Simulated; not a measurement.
## Ti2COS MXene monolayer: dipole of the cell against applied field, fitted and tested on a withheld row

System: Ti2COS MXene monolayer, 1 S, 2 Ti, 1 C and 1 O in the cell. Cell as run: a = 3.078, b = 3.078, c = 22.988 Å, angles 90.0, 90.0, 120.0°, 5 atoms. From the study “Ti2COS MXene monolayer in a perpendicular field”.

Method: plane-wave DFT, PBE-D3(BJ), built-in PAW; response to a field along the normal, atoms held. The program's warnings: xc potential rough in thin density. There is no gap over 0.03 eV, with or without the field. The first relaxation ran with spin and lost its moment, and the later runs have none; other magnetic states were not tried.

Computed values, one withheld:

| applied field (V/Å) | dipole of the cell (e·Å) |
| --- | --- |
| -0.2 | -0.0434 |
| -0.1 | -0.0139 |
| 0 | 0.0156 |
| 0.1 | 0.0451 |
| 0.2 | ? |
| 0.35 | 0.1190 |

Q: Fit the rows given and predict the dipole of the cell at applied field = 0.2 V/Å.

**Law.** In a weak field the induced dipole is proportional to the field, so the points should lie on a straight line whose intercept is the permanent dipole. In symbols, p = c0 + c1 F, with dipole of the cell in e·Å.

**Fit.** Least squares on 5 rows: the means are 0.03 for F and 0.02448 for the value; the sums about the means are Sxx = 0.178 and Sxy = 0.052558. So c1 = Sxy/Sxx = 0.29527 and c0 = 0.02448 − c1 × 0.03 = 0.015622.

```csv
applied field (V/Å),computed,fit,computed − fit
-0.2,-0.0434,-0.04343,0.00003
-0.1,-0.0139,-0.01390,0.00000
0,0.0156,0.01562,-0.00002
0.1,0.0451,0.04515,-0.00005
0.35,0.1190,0.11897,0.00003
```

The slope, 0.295 e Å²/V, is the response of the cell; times 14.40 eV Å it is a polarisability volume α of 4.25 Å³. Over the cell's area of 8.204 Å², 4πα/A = 6.51 Å, which in a slab model is d (1 − 1/ε).

**Prediction.** At applied field = 0.2 V/Å the law predicts 0.07468 e·Å. The computed value is 0.0747 e·Å, within one unit of its last digit of the prediction. The row lies between fitted rows, so this is an interpolation. The miss is of the size of the rounding of the printed values.

Measured cost of this study's runs, whether or not they are used above (PBE-D3(BJ), Ti2CSO, 5 atoms, k-mesh 18×18×1, cutoff 420 eV), all on 2 threads of Arm Neoverse N1, shared host:

| run | runs | wall time |
| --- | --- | --- |
| SCF, bands and DOS | 2 | 78 to 84 s each |
| SCF and bands | 4 | 45 to 46 s each |

[Logs are printed without paths, hosts, clocks, repeated set-up lines and the standing remarks that a program may print on its own settings, such as how far it seeks lower states.]

[Hosts, paths, dates, database ids (printed as entryN), source tags and the programs' standing remarks are cut or masked in the printed files.]

[Maps of the electrostatic potential energy from the program leave out the sawtooth potential of an applied field or a dipole correction, so their vacuum need not be flat; planar profiles and work functions include it.]
